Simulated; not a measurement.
**HfS2/HfS2 (1T bilayer): the gap up the ladder of methods**

Wanted: a ladder of band gaps for HfS2/HfS2 (1T bilayer), cheapest first.

Method: density functionals, hybrids and G0W0, plane waves, PAW.

### Step 1. The starting structure

The cell holds 6 atoms: 2 Hf and 4 S. Its edges and angles: a = 3.564 Å, b = 3.564 Å, c = 40.200 Å, α = 90.0°, β = 90.0°, γ = 120.0°. Regions: layer 1 (HfS2), 3 atoms (1 Hf and 2 S); layer 2 (HfS2), 3 atoms (1 Hf and 2 S). Vacuum lies along c.

The structure was relaxed with PBEsol-D3(BJ). At the settings of the band run the largest force is still 0.08 eV/Å. The runs that relaxed it are not among those shown. Spin-orbit coupling is left out unless a step names it. The Coulomb interaction is cut off across the vacuum.

### Step 2. PBEsol on the 6×6×1 mesh

Levels along a band path, at the cheap level, show where the edges lie and whether the meshes to come will hold them.

This step: DFT, PBEsol, plane waves, PAW; PAW set soft_1.

Input file input.yaml:

```yaml
crystal:
  lattice:
    - [3.5640158242, 0.0, 0.0]
    - [-1.7820079121, 3.0865282433, 0.0]
    - [0.0, 0.0, 40.2]
  atoms:
    - { symbol: Hf, position: [0.0, 0.0, 0.4303632353] }
    - { symbol: S, position: [0.3333333333, 0.6666666667, 0.4665628858] }
    - { symbol: S, position: [0.6666666667, 0.3333333333, 0.3941438441] }
    - { symbol: Hf, position: [0.0, 0.0, 0.5696367647] }
    - { symbol: S, position: [0.3333333333, 0.6666666667, 0.6058561559] }
    - { symbol: S, position: [0.6666666667, 0.3333333333, 0.5334371142] }
  periodic: [true, true, false]
kpoints:
  mp_grid: { grid: [6, 6, 1] }
  band_path:
    path:
      - [0, 0, 0]
      - [0.5, 0, 0]
      - [0.3333333333333, 0.3333333333333, 0]
      - [0, 0, 0]
    npoints: 10
hamiltonian:
  xc: pbesol
  pseudopotentials: { kind: paw, paw: { folder: soft_1 }, xc_functional: pbe }
scf:
  occupations: { method: fermi_dirac, width: 0.02 }
  n_extra_bands: 6
output:
  eigenvalues: true
  forces: true
  stress: true
  write_density: true
  write_potential: true
  elf: true
  volumetric_format: npy
```

The run is started by

```sh
> dft run input.yaml --threads 8 --pin off --max-ram 17510MiB --backend cpu --events-out ev --progress --plain --runs-dir out
```

Numbers of over 12 decimals in the logs are rounded to 6 here.

Log:

```text
scf.n_extra_bands = 6 over 38 filled bands (N_el = 76.0): the run solves 44 bands
Engine: dft, aarch64-unknown-linux-gnu
Pseudopotentials: kind: paw
Pseudopotential: Hf, paw, valence charge 26, recommended cutoff 420 eV (normal), soft_1/Hf.paw
Pseudopotential: S, paw, valence charge 6, recommended cutoff 420 eV (normal), soft_1/S.paw
Functional definition: PBEsol
  exchange = pbesol_x
  correlation = pbesol_c
Crystal: 6 atoms, lattice volume = 442.218 Å³
Basis set: ecut = 420 eV, 8505 PW (Γ), exchange–correlation on 48×48×540 points (8 copies of the dense FFT grid, shifted against one another)
Bands: 44, of which v1, the nominal top of the filled ones, is band 38 counted from 1 (37 counted from 0)
Symmetry: 12 space group operations
Space group: P-3m1 (ITA 164), of the structure as read, at distance tolerance 7.6e-5 Å
k-points: 7 of 36
Non-local potential: Hf, projectors of the file, l = 0: 3, l = 1: 2, l = 2: 2, l = 3: 3
Non-local potential: S, projectors of the file, l = 0: 2, l = 1: 2, l = 2: 1
PAW form: soft (Blöchl's): semilocal exchange-correlation on the pseudo side does not see the compensation charge
PAW frozen core: Hf, regenerated for the run's functional, and the local potential with it (the file was generated under x = pbe(κ = 0.804, μ = 0.219515), c = pbe(β = 0.066725))
PAW frozen core: S, regenerated for the run's functional, and the local potential with it (the file was generated under x = pbe(κ = 0.804, μ = 0.219515), c = pbe(β = 0.066725))
PAW one-centre angular grid: Hf, 590 points (default); XC on 64 Gauss nodes
PAW one-centre angular grid: S, 110 points (default); XC on 64 Gauss nodes
Initial density: superposition of atomic densities (neutral atoms: chi_scale 0, normalization atom)
Initial wavefunctions: pseudopotential atomic-orbital guess
Functional: x = pbesol(κ = 0.804, μ = 0.123457), c = pbesol(β = 0.046)
SCF iter   1: F=—  HF=-34748.139561 eV  |F-HF|=—  |Δ(HF+E_count)|=         —  Δρ=2.72e-2  dr2=4.83e0  ethr=3.10e-3  ⟨swp⟩=15.6  Hψ=2164  notcnv=0
preconditioner: auto → Resta (q_TF=auto, 2.034 Å⁻¹)  ε∞=2.6  [insulator: Δε(μ)=1.751 eV  Ē_g=10.943 eV  σ=0.020 eV  W_gap=1.00  n_scr=26 (ndim 8)  ℏωp=13.7 eV  f_vac=0.701  D(μ)=0.00/eV (n_scr^D=0)  ε∞_Penn≈2.6  vacuum switching on, ρ_ref=8.7e-3 e/Å³]
SCF iter   2: F=—  HF=-34746.723349 eV  |F-HF|=—  |Δ(HF+E_count)|=    1.42e0  Δρ=1.06e-2  dr2=5.46e-1  ethr=3.10e-3  ⟨swp⟩=4.4  Hψ=786  notcnv=0  defer=13
SCF iter   3: F=—  HF=-34746.608054 eV  |F-HF|=—  |Δ(HF+E_count)|=   1.15e-1  Δρ=5.11e-3  dr2=1.04e-1  ethr=7.18e-4  ⟨swp⟩=3.4  Hψ=700  notcnv=0  defer=13
SCF iter   4: F=—  HF=-34746.597853 eV  |F-HF|=—  |Δ(HF+E_count)|=   1.02e-2  Δρ=2.16e-3  dr2=1.25e-2  ethr=1.37e-4  ⟨swp⟩=3.9  Hψ=664  notcnv=0  defer=13
SCF iter   5: F=—  HF=-34746.599143 eV  |F-HF|=—  |Δ(HF+E_count)|=   1.29e-3  Δρ=3.57e-4  dr2=9.91e-4  ethr=1.65e-5  ⟨swp⟩=3.1  Hψ=768  notcnv=0  defer=13
SCF iter   6: F=—  HF=-34746.598634 eV  |F-HF|=—  |Δ(HF+E_count)|=   5.09e-4  Δρ=1.60e-4  dr2=2.86e-4  ethr=1.30e-6  ⟨swp⟩=2.7  Hψ=705  notcnv=0  defer=13
SCF iter   7: F=—  HF=-34746.598650 eV  |F-HF|=—  |Δ(HF+E_count)|=   1.64e-5  Δρ=8.92e-5  dr2=1.88e-4  ethr=3.76e-7  ⟨swp⟩=3.0  Hψ=493  notcnv=0  defer=13
SCF iter   8: F=—  HF=-34746.598638 eV  |F-HF|=—  |Δ(HF+E_count)|=   1.24e-5  Δρ=3.61e-5  dr2=1.21e-5  ethr=2.47e-7  ⟨swp⟩=2.7  Hψ=416  notcnv=0  defer=13
SCF iter   9: F=—  HF=-34746.598711 eV  |F-HF|=—  |Δ(HF+E_count)|=   7.30e-5  Δρ=1.18e-5  dr2=7.14e-7  ethr=1.59e-8  ⟨swp⟩=2.9  Hψ=651  notcnv=0  defer=13
SCF iter  10: F=-34746.598711 eV  HF=-34746.598711 eV  |F-HF|=6.99e-8  |Δ(HF+E_count)|=   3.77e-7  Δρ=4.02e-6  dr2=7.18e-8  ethr=1.32e-10  ⟨swp⟩=29.9  Hψ=4113  notcnv=0
SCF 1 converged in 10 iterations: F = -34746.598711 eV  dr2 = 7.18e-8
[...]
NSCF: frozen V_eff on 31 k-points
SCF converged after 10 iterations
Free energy (F): -34746.598711 eV
Harris-Foulkes:  -34746.598711 eV  (|F-HF|=6.99e-8)
Internal energy: -34746.598711 eV  (E = F + TS)
E sigma→0 (E₀):  -34746.598711 eV
Fermi energy:    -5.750123 eV
--- Per-component energies (eV) ---
  E_band       = -1573.475385
  E_kinetic    = 1236.579361
  E_local      = -333506.561192  (includes V_loc(G=0)·N_el)
  E_nonlocal   = 274.830743
  E_hartree    = 165713.281482
  E_xc         = -881.248856
  E_vxc        = -839.516042  (∫ρ·V_xc dr)
  E_paw        = -17523.447582  (= ΣΔE_a)
  E_vpaw       = -165.283481  (= ΣTr[D̂ρ^β])
  E_aug_tail   = 0.000176  (compensation charges beyond the density's cutoff)
  E_ewald      = 149937.217246
  E_core_change = 2.749910  (= ΣΔE_core)
  E_smearing   = -0.000000  (= −TS)
  E_closure    = 0.000000  (closes the sum)
  Σ components = -34746.598711   (vs F -34746.598711, Δ=0.00e0)
--- Forces (eV/Å), atoms counted from 1 ---
  atom   1  Hf    -0.00000000     0.00000000    -0.07770150
  atom   2  S      0.00000000     0.00000000    -0.03494095
  atom   3  S      0.00000000    -0.00000000    -0.05364451
  atom   4  Hf    -0.00000000    -0.00000000     0.07770150
  atom   5  S     -0.00000000     0.00000000     0.05364451
  atom   6  S      0.00000000    -0.00000000     0.03494095
  max |Σ_I F_I| component: 2.08e-17 eV/Å
--- 2D stress c σ (N/m, compression-positive) ---
        2.315403       0.000000       0.000000
        0.000000       2.315403       0.000000
        0.000000       0.000000       0.000000
  P = ½ c Tr σ = 2.3154 N/m
--- Band table (eV; the first three rows and the last of 7) ---
  k-point 0: bands = [... 34 lower, -6.3245, -6.3245, -6.1958, -6.1958, -4.3171, -4.3171, -4.2762, -4.2762, ... 2 higher]
  k-point 1: bands = [... 34 lower, -7.1059, -6.9827, -6.8129, -6.4793, -4.4837, -4.4547, -3.4695, -3.4549, ... 2 higher]
  k-point 2: bands = [... 34 lower, -7.6127, -7.4485, -7.2475, -6.9923, -5.0817, -5.0084, -2.5289, -2.4502, ... 2 higher]
  k-point 6: bands = [... 34 lower, -8.4108, -8.1616, -8.1616, -7.9982, -3.5381, -3.4004, -2.8439, -2.8439, ... 2 higher]
```

Wall time 4.7 s (8 threads of Arm Neoverse V1, shared host); peak memory 1.2 GiB.

The column dr2 measures how far the density is from self-consistency, as an energy; F and HF (Harris–Foulkes) agree once it is small.

This step gave:

```yaml
filled_bands: 38
gap: 0.8998 eV
valence_top_at: Γ
conduction_bottom_at: M
least_direct_gap: 1.878 eV
cell_height: 40.2 Å
thickness_between_outer_atoms: 8.511 Å
ionisation_potential_top_face: 6.196 eV
electron_affinity_top_face: 5.296 eV
```

The gap is indirect, with the least direct gap 0.98 eV higher.

### Step 3. PBEsol+SOC on the 6×6×1 mesh

Spin-orbit coupling can split or shift the edges; a non-collinear run measures by how much.

This step: DFT, PBEsol with spin-orbit coupling, plane waves, PAW; PAW set soft_1.

input.yaml, as its differences from that of step 2:

```diff
@@ -17,13 +17,16 @@
     path:
-      - [0, 0, 0]
-      - [0.5, 0, 0]
-      - [0.3333333333333, 0.3333333333333, 0]
-      - [0, 0, 0]
-    npoints: 10
+      - [0.0, 0.0, 0.0]
+      - [0.5, 0.0, 0.0]
+      - [0.3333333333, 0.3333333333, 0.0]
+      - [0.3, 0.0, 0.0]
+    npoints: 1
 hamiltonian:
   xc: pbesol
-  pseudopotentials: { kind: paw, paw: { folder: soft_1 }, xc_functional: pbe }
+  pseudopotentials: { kind: paw_fr, paw: { folder: soft_1 }, xc_functional: pbe }
 scf:
   occupations: { method: fermi_dirac, width: 0.02 }
-  n_extra_bands: 6
+  n_extra_bands: 12
+magnetization:
+  noncollinear: true
+  spin_orbit: true
 output:
@@ -32,5 +35 @@
   stress: true
-  write_density: true
-  write_potential: true
-  elf: true
-  volumetric_format: npy
```

Log:

```text
[...]
non-collinear run that drives no moment, with spin-orbit: no starting moment large enough to seed its density (crystal.atoms[].spin), no starting occupations that ask for one, no magnetisation constraint and no magnetic field, so the semilocal B_xc is pinned to zero
Crystal: 6 atoms, lattice volume = 442.218 Å³
Basis set: ecut = 420 eV, 8505 PW (Γ), exchange–correlation on 48×48×540 points (8 copies of the dense FFT grid, shifted against one another)
Bands: 88, of which v1, the nominal top of the filled ones, is band 76 counted from 1 (75 counted from 0)
Symmetry: 12 space group operations + 12 with time reversal
[...]
k-points: 7 of 36
Projection manifold: j_resolved (fully-relativistic pseudo-atomic orbitals)
[...]
atom   2  S      0.00000000     0.00000000    -0.04857929
  atom   3  S      0.00000000    -0.00000000    -0.03970281
  atom   4  Hf    -0.00000000    -0.00000000     0.07735735
  atom   5  S     -0.00000000     0.00000000     0.03970281
  atom   6  S      0.00000000    -0.00000000     0.04857929
  max |Σ_I F_I| component: 2.78e-17 eV/Å
--- 2D stress c σ (N/m, compression-positive) ---
        2.104791      -0.000000       0.000000
       -0.000000       2.104791       0.000000
        0.000000       0.000000       0.000000
  P = ½ c Tr σ = 2.1048 N/m
--- Band table (eV; the first three rows and the last of 7) ---
  k-point 0: bands = [... 72 lower, -6.2532, -6.2532, -6.1256, -6.1256, -4.3280, -4.3280, -4.3071, -4.3071, ... 8 higher]
  k-point 1: bands = [... 72 lower, -6.8155, -6.8155, -6.4679, -6.4679, -4.4803, -4.4803, -4.4511, -4.4511, ... 8 higher]
  k-point 2: bands = [... 72 lower, -7.2716, -7.2716, -6.9636, -6.9636, -5.0744, -5.0744, -5.0016, -5.0016, ... 8 higher]
  k-point 6: bands = [... 72 lower, -8.1561, -8.1561, -7.9736, -7.9736, -3.5395, -3.5395, -3.4093, -3.4093, ... 8 higher]
[key lines of the parts left out:]
SCF converged after 11 iterations
Magnetization: |M| = 0.0000 μB,  M = (+0.0000, +0.0000, +0.0000) μB
Free energy (F): -34783.083620 eV
Fermi energy:    -5.718580 eV
```

Elapsed: 26 s, on 8 threads; peak memory 3.1 GiB.

This step gave:

```
gap                             : 0.8362 eV
valence top at                  : Γ
conduction bottom at            : M
least direct gap                : 1.798 eV
cell height                     : 40.2 Å
thickness between outer atoms   : 8.511 Å
ionisation potential (top face) : 6.126 eV
electron affinity (top face)    : 5.289 eV
```

The gap stands −0.06 eV against PBEsol.

### Step 4. HSE06 on the 6×6×1 mesh

HSE06 mixes in a quarter of exact exchange at short range. Exchange couples all pairs of k points, which makes a full band path dear, so levels are read on the mesh and at chosen points.

This step: DFT, HSE06, plane waves, PAW; PAW set soft_1.

input.yaml, as its differences from that of step 3:

```diff
@@ -23,13 +23,8 @@
 hamiltonian:
-  xc: pbesol
-  pseudopotentials: { kind: paw_fr, paw: { folder: soft_1 }, xc_functional: pbe }
+  xc: hse06
+  pseudopotentials: { kind: paw, paw: { folder: soft_1 } }
 scf:
-  occupations: { method: fermi_dirac, width: 0.02 }
-  n_extra_bands: 12
-magnetization:
-  noncollinear: true
-  spin_orbit: true
+  occupations: { method: fixed }
+  n_extra_bands: 6
 output:
   eigenvalues: true
-  forces: true
-  stress: true
```

Log:

```text
[...]
davidson cushion auto → on  (no smearing: the cushion is to keep the highest requested band from converging to the state above it; pin scf.eigensolver.cushion to override)
Crystal: 6 atoms, lattice volume = 442.218 Å³
Basis set: ecut = 420 eV, 8505 PW (Γ)
Bands: 44, of which v1, the nominal top of the filled ones, is band 38 counted from 1 (37 counted from 0)
[... 1 set-up line as in the run before ...]
[...]
k-points: 7 of 36
[...]
k-point 0: bands = [... 34 lower, -6.9745, -6.9745, -6.8394, -6.8394, -3.9284, -3.9284, -3.8843, -3.8843, ... 2 higher]
  k-point 1: bands = [... 34 lower, -7.8034, -7.6434, -7.4606, -7.1241, -4.1350, -4.0953, -3.0415, -3.0189, ... 2 higher]
  k-point 2: bands = [... 34 lower, -8.3506, -8.2029, -7.9871, -7.6952, -4.7823, -4.7217, -1.9790, -1.8895, ... 2 higher]
  k-point 6: bands = [... 34 lower, -9.2537, -8.9821, -8.9821, -8.8536, -3.0795, -2.9145, -2.3425, -2.3425, ... 2 higher]
  the weakly bound empty levels are not read free of the cell's end (exact_exchange)
[key lines of the parts left out:]
Free energy (F): -35065.176821 eV
Fermi energy:    -6.839422 eV
```

Wall time 91 s (8 threads); peak memory 7 GiB; 11 min of CPU time.

This step gave:

```
gap                             : 1.807 eV
valence top at                  : Γ
conduction bottom at            : M
least direct gap                : 2.880 eV
ionisation potential (top face) : 6.839 eV
electron affinity (top face)    : 5.032 eV
```

The gap stands +0.91 eV against PBEsol.

### Step 5. G0W0@PBEsol, 6×6×1 mesh, 652 empty bands, screening to 75 eV, PAW set soft_1 files

Now the one-shot GW correction: screening in the RPA, then the self-energy of the levels asked for. This step takes PAW set soft_1 files.

This step: G0W0 on PBEsol, plane waves, PAW; PAW set soft_1.

input.yaml, as its differences from that of step 4:

```diff
@@ -15,16 +15,13 @@
   mp_grid: { grid: [6, 6, 1] }
-  band_path:
-    path:
-      - [0.0, 0.0, 0.0]
-      - [0.5, 0.0, 0.0]
-      - [0.3333333333, 0.3333333333, 0.0]
-      - [0.3, 0.0, 0.0]
-    npoints: 1
 hamiltonian:
-  xc: hse06
-  pseudopotentials: { kind: paw, paw: { folder: soft_1 } }
+  xc: pbesol
+  pseudopotentials: { kind: paw, paw: { folder: soft_1 }, xc_functional: pbe }
 scf:
   occupations: { method: fixed }
-  n_extra_bands: 6
-output:
-  eigenvalues: true
+  convergence: { dr2_threshold: 1.0e-10 }
+gw:
+  n_empty_bands: 652
+  ecut_chi: 75.0
+  qp_bands: [v2, c2]
+  qp_kpoints: band_edges
+  screening: { model: contour_deformation }
```

Log:

```text
[...]
Crystal: 6 atoms, lattice volume = 442.218 Å³
Basis set: ecut = 420 eV, 8505 PW (Γ)
Bands: 46, of which v1, the nominal top of the filled ones, is band 38 counted from 1 (37 counted from 0)
[... 1 set-up line as in the run before ...]
[...]
k-points: 7 of 36
[...]
1    40     -4.4541   -10.5865    -4.2908   -15.5571  0.7364    -3.7579    -3.7744  root
[...]
3    37     -7.3001   -18.1505     2.2638   -15.4360  0.7148    -7.7584    -7.7507  root
     3    38     -7.2234   -18.7458     2.2779   -15.9939  0.7232    -7.7047    -7.6973  root
     3    39     -5.2955   -10.3783    -3.7338   -14.7027  0.7420    -4.6947    -4.7050  root
     3    40     -5.2115   -10.5368    -3.6919   -14.8225  0.7407    -4.6070    -4.6176  root
[key lines of the parts left out:]
SCF converged after 14 iterations
Free energy (F): -34746.598816 eV
Fermi energy:    -6.195290 eV
```

The job ended after 5.1 min (8 threads; peak memory 8.6 GiB).

Numbers from this step:

```yaml
bands_summed: 690
plane_waves_in_the_screening_matrix: 711
g0w0_gap_on_the_mesh: 1.886 eV
k_of_the_valence_top: 0, 0, 0
k_of_the_conduction_bottom: 0, -0.5, 0
starting_gap_on_the_mesh: 0.8998 eV
least_direct_g0w0_gap_on_the_computed_points: 2.953 eV
```

The gap on the mesh goes from 0.90 eV to 1.89 eV, a correction of +0.99 eV. Between the two edge states, bare exchange in place of the xc potential would open the gap by 6.52 eV, and correlation takes back 5.53 eV.

### Step 6. The ladder

Times are wall times on 8 threads of Arm Neoverse V1, shared host, good to a factor of about two. G0W0 rows are gaps on the mesh, lowered by the amount that the mesh misses the start's edges, a rough step that assumes the same correction there, and left as they are where G0W0 moved an edge. Each GW time includes its own self-consistent start, and the row with a band path holds that path's cost.

```tsv
level	mesh	empty bands, cutoff	gap (eV)	least direct gap (eV)	time
PBEsol	6×6×1	-	0.90	1.88	4.7 s
PBEsol+SOC	6×6×1	-	0.84	1.80	26 s
HSE06	6×6×1	-	1.81	2.88	91 s
G0W0@PBEsol	6×6×1	652, 75 eV	1.89	-	5.1 min
```

### Step 7. What came out

```
PBEsol           : 0.90 eV
PBEsol+SOC       : 0.84 eV
HSE06            : 1.81 eV
G0W0@PBEsol      : 1.89 eV (690 bands)
how G0W0 is read : gap on the mesh, lowered by the amount that the mesh misses the start's edges, a rough step that assumes the same correction there
known limits     : not at the basis limit; coarse mesh for a sheet; no spin-orbit coupling
```

The lowest rung within 0.25 eV of G0W0@PBEsol is HSE06 (1.81 eV). Of the functionals, HSE06 lies nearest G0W0@PBEsol (−0.08 eV), at 0.30 times its time. Spin-orbit coupling changes the PBEsol gap by −0.06 eV; only rows marked SOC hold it. Bands and cutoff are finite, so the gap is not at the basis limit. The miss can reach some tenths of an eV and take either sign; the mesh is an error of its own. The mesh in the plane is coarse for a sheet; gap and any exciton binding can still move on denser ones.

[Paths, hosts, dates, memory and timing lines, banners, echoed tables and standing remarks are left out of the program output.]

[Logs are printed without paths, hosts, clocks, repeated set-up lines and the standing remarks that a program may print on its own settings, such as how far it seeks lower states.]

[Runs of the session that timed out or met a known fault of the program may be left out.]

[Cells called generated may have been cut or substituted from an entry of the Crystallography Open Database or the Materials Project.]

[Hosts, paths, dates, database ids (printed as entryN), source tags and the programs' standing remarks are cut or masked in the printed files.]
